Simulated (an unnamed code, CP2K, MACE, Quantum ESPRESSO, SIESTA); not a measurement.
# Structure of o-HfO2(001) on Pt(111), periodic, layer 4.6 A thick (48 atoms) across programs

Aim: relax o-HfO2(001) on Pt(111), periodic, layer 4.6 A thick (48 atoms), then compare forces and pressure from several programs at that geometry.

These are calculated values.

### Step 1. Set-up

The cell holds 48 atoms (24 Pt, 16 O and 8 Hf), with edges of 5.61, 9.72 and 12.70 Å. Recipe: o-HfO2(001) slab, 1 repeats (4.6 Å between outer planes), strained in the plane by up to 6.5 % to a cell of 55 Å^2 of Pt(111) (3 repeats); periodic, two interfaces; starting gap 1.9 Å. Of 4 lateral registries the lowest after a short relaxation was kept. Relaxed with the MACE-MP-0b2 potential, the cell's length along the normal too. Lattice constants are starting values near those of PBE. Then the atoms were relaxed with MACE MP-0b3 medium in the fixed cell. Then the atoms were relaxed with CP2K double zeta, PBE.

### Step 2. The relaxation

CP2K double zeta (DZVP-MOLOPT-SR, GTH-PBE potentials, 480 Ry; k-points 2×1×1) took 33 geometry steps and reached its thresholds. It started from the geometry that MACE MP-0b3 medium had relaxed.

```
                                before          after
      energy (meV/atom)              0          -15.4
Hf-O bonds under 2.82 Å  44 at 2.125 Å  45 at 2.130 Å
Pt-O bonds under 2.36 Å   8 at 2.085 Å   8 at 2.129 Å
```

Atoms moved by 0.16 Å r.m.s. and 0.29 Å at most, with the common shift taken off.

### Step 3. Local order after relaxation

Density 15.3 g/cm³, 14.44 Å³ an atom.

Pair distribution functions g(r), in bins of 0.2 Å:

```
r (Å)  total  Pt-Pt  Pt-O  Pt-Hf   O-O   O-Hf  Hf-Hf
 1.90   0.25   0.00  0.00   0.00  0.00   2.21   0.00
 2.10   2.09   0.00  0.85   0.00  0.00  16.25   0.00
 2.30   0.46   0.00  0.42   0.00  0.00   2.87   0.00
 2.50   0.23   0.00  0.00   0.00  2.06   0.00   0.00
 2.70   1.75   4.77  0.00   0.19  4.75   0.00   0.00
 2.90   2.96   7.87  0.00   0.54  7.53   0.54   0.00
 3.10   0.72   0.86  0.29   0.93  1.81   0.46   0.00
 3.30   1.09   0.62  1.05   0.77  0.99   1.55   6.26
 3.50   0.92   0.38  1.27   0.91  0.34   0.72   4.85
 3.70   0.71   0.79  0.38   0.43  0.63   0.77   5.66
 3.90   0.68   0.00  0.57   0.00  1.12   2.69   2.24
 4.10   0.66   0.11  0.26   0.33  2.32   1.56   2.10
 4.30   0.88   1.57  0.28   0.47  0.23   2.67   0.00
 4.50   0.80   0.88  0.53   0.86  0.42   1.92   0.00
 4.70   0.92   0.96  0.72   0.51  1.62   1.56   0.00
 4.90   2.05   4.17  0.98   0.48  3.28   1.43   2.91
 5.10   0.61   0.00  1.10   0.78  0.33   0.67   0.00
 5.30   0.94   1.28  0.75   1.13  0.85   0.84   0.00
 5.50   0.96   0.89  0.80   1.30  1.50   0.77   0.00
 5.70   1.59   2.46  0.94   0.85  2.29   1.67   2.96
 5.90   1.09   1.00  1.11   0.99  1.18   1.36   0.74
 6.10   0.74   0.00  1.14   0.80  0.53   1.04   1.85
 6.30   0.70   0.09  0.79   1.11  1.14   0.48   1.75
 6.50   0.91   1.00  1.06   0.95  0.46   0.82   0.41
 6.70   1.04   1.55  0.88   1.03  0.81   0.91   0.00
 6.90   0.76   0.20  0.86   1.23  0.91   0.91   0.72
 7.10   0.96   1.11  0.96   0.80  0.39   1.46   0.69
 7.30   0.93   0.74  1.14   0.94  1.09   0.73   0.16
```

Bonds by pair of elements; cutoffs follow the first minimum of g(r), held within bounds set by covalent radii, and pairs that aren't listed don't count as bonded:

```
pair A-B  cutoff (Å)  bonds  mean length (Å)  spread (Å)  shortest (Å)  B about A  A about B
    Pt-O        2.36      8             2.13       0.098          2.02      0.333        0.5
    O-Hf        2.82     45             2.13       0.144          1.97       2.81       5.62
```

How many atoms have how many bonded neighbours:

```
element   mean   0  1   3  4  5  6  7
     Hf   5.62   0  0   0  0  4  3  1
      O   3.31   0  0  11  5  0  0  0
     Pt  0.333  16  8   0  0  0  0  0
```

Bond angles, per cent of each kind in bins of 5°:

```
angle (°)  O-Hf-O  Hf-O-Hf  Hf-O-Pt
    60–65     1.9      0.0      0.0
    65–70     7.5      0.0      0.0
    70–75     7.5      0.0      0.0
    75–80    15.1      0.0      0.0
    80–85     8.5      2.2      0.0
    85–90    16.0      0.0      0.0
    90–95     4.7      2.2     23.5
   95–100     4.7     21.7      0.0
  100–105     1.9     21.7     11.8
  105–110     0.0      0.0     11.8
  110–115     0.9      4.3      0.0
  115–120     2.8     10.9     29.4
  120–125     5.7     10.9     17.6
  125–130     3.8      0.0      0.0
  130–135     2.8      8.7      0.0
  135–140     0.0     17.4      0.0
  140–145     0.9      0.0      0.0
  145–150     0.0      0.0      0.0
  150–155     1.9      0.0      0.0
  155–160     4.7      0.0      0.0
  160–165     8.5      0.0      0.0
  165–170     0.0      0.0      5.9
```

Bond angles (no mean is given where the spread exceeds 20°):

```
  angle  count  mean (°)  spread (°)
 O-Hf-O    106         -           -
Hf-O-Hf     46       114        16.1
Hf-O-Pt     17       112        18.1
```

Bond length by coordination (bonds to H left out):

```
element  coordination  atoms  mean bond length (Å)
     Hf             5      4                  2.07
     Hf             6      3                  2.15
     Hf             7      1                  2.23
      O             3     11                  2.08
      O             4      5                  2.21
     Pt             1      8                  2.13
```

Counting bonds as in the table, 50 % of Hf atoms have 5, 69 % of O atoms have 3 and 67 % of Pt atoms have 0 bonded neighbours.

### Step 4. The plane-wave reference

Quantum ESPRESSO 7.5: Kohn-Sham DFT, PBE, SSSP efficiency 1.3.0 pseudopotentials, plane waves. Its input for the relaxed cell:

```
&control
  calculation = 'scf'
  pseudo_dir = './pseudo'
  outdir = './tmp'
  disk_io = 'none'
  tprnfor = .true.
  tstress = .true.
/
&system
  ibrav = 0
  nat = 48
  ntyp = 3
  ecutwfc = 60
  ecutrho = 480
  nosym = .true.
  occupations = 'smearing'
  smearing = 'fd'
  degauss = 0.003675
/
&electrons
  conv_thr = 2.4e-07
  electron_maxstep = 100
  mixing_beta = 0.2
  mixing_mode = 'local-TF'
  diagonalization = 'david'
/
ATOMIC_SPECIES
Pt 195.084 Pt.upf
O 15.999 O.upf
Hf 178.490 Hf.upf
CELL_PARAMETERS angstrom
5.61443 0.00000 0.00000
0.00000 9.72447 0.00000
0.00000 0.00000 12.69580
ATOMIC_POSITIONS crystal
Pt 0.94402 0.16174 0.97926
Pt 0.02470 0.02901 0.17369
Pt 0.34897 0.14176 0.36264
[... 43 atom lines left out ...]
O 0.71373 0.88135 0.83706
O 0.21039 0.91805 0.83211
K_POINTS automatic
2 1 1 0 0 0
```

Elapsed: 8.2 min, on 8 MPI ranks of Arm Neoverse V1, shared host; peak memory 5.5 GiB.

### Step 5. All levels at this geometry

CPU times are from a shared host and are rough.

| level | basis or training data | k-points | own r.m.s. force (meV/Å) | difference from the reference (meV/Å) | pressure (GPa) | CPU time | memory (GiB) |
| --- | --- | --- | --- | --- | --- | --- | --- |
| QE, PBE | plane waves, SSSP efficiency, 60/480 Ry | 2×1×1 | 104 | - | -2.19 | 66 min | 5.5 |
| CP2K triple zeta, PBE | TZV2P-UZH, GTH-PBE potentials, 600 Ry | 2×1×1 | 55 | 96 | -3.20 | - | - |
| SIESTA DZP, PBE | DZP orbitals, shift 0.01 Ry, mesh 400 Ry | 2×1×1 | 194 | 123 | -1.29 | - | - |
| MACE MP-0b3 medium | trained on PBE(+U) plane-wave data | - | 287 | 272 | -3.07 | - | - |

### Step 6. What came out

Relaxation in the fixed cell lowers the energy by 15 meV/atom at its own level and moves atoms by up to 0.29 Å. By the cutoffs of the final cell 1 bond formed and 0 were lost, leaving 53. The reference finds an r.m.s. force of 104 meV/Å there and a pressure of -2.19 GPa, at a geometry that CP2K double zeta made.

Forces differ from the reference's by 96 meV/Å (CP2K triple zeta, PBE), 123 meV/Å (SIESTA DZP, PBE) and 272 meV/Å (MACE MP-0b3 medium). CP2K double zeta is at its own minimum here, so the reference's force is itself a measure of how the two differ. Pressures lie -0.9 GPa (MACE MP-0b3 medium), -1.0 GPa (CP2K triple zeta, PBE) and +0.9 GPa (SIESTA DZP, PBE) from the reference's. The reference has levels at the Fermi energy, so no gap is quoted. Counting bonds as in the table, 50 % of Hf atoms have 5, 69 % of O atoms have 3 and 67 % of Pt atoms have 0 bonded neighbours.

**Limits.** The cell is under 6 Å thick along one periodic direction, so every atom has periodic images of itself close by, which move with it. Spin–orbit coupling is left out, which matters for the levels of the heavy elements. The plane-wave runs aren't exact: their cutoffs and mesh weren't converged further here. SIESTA's automatically made basis is far from complete, and its potentials were converted by us (checked for H, C, O, Si, Ge and Ca alone). Where levels are smeared, the DFT runs use Fermi–Dirac occupations at 580 K (0.05 eV), and energies are free energies.

[Logs are printed without paths, hosts, clocks, repeated set-up lines and the standing remarks that a program may print on its own settings, such as how far it seeks lower states.]

[Hosts, paths, dates, database ids (printed as entryN), source tags and the programs' standing remarks are cut or masked in the printed files.]
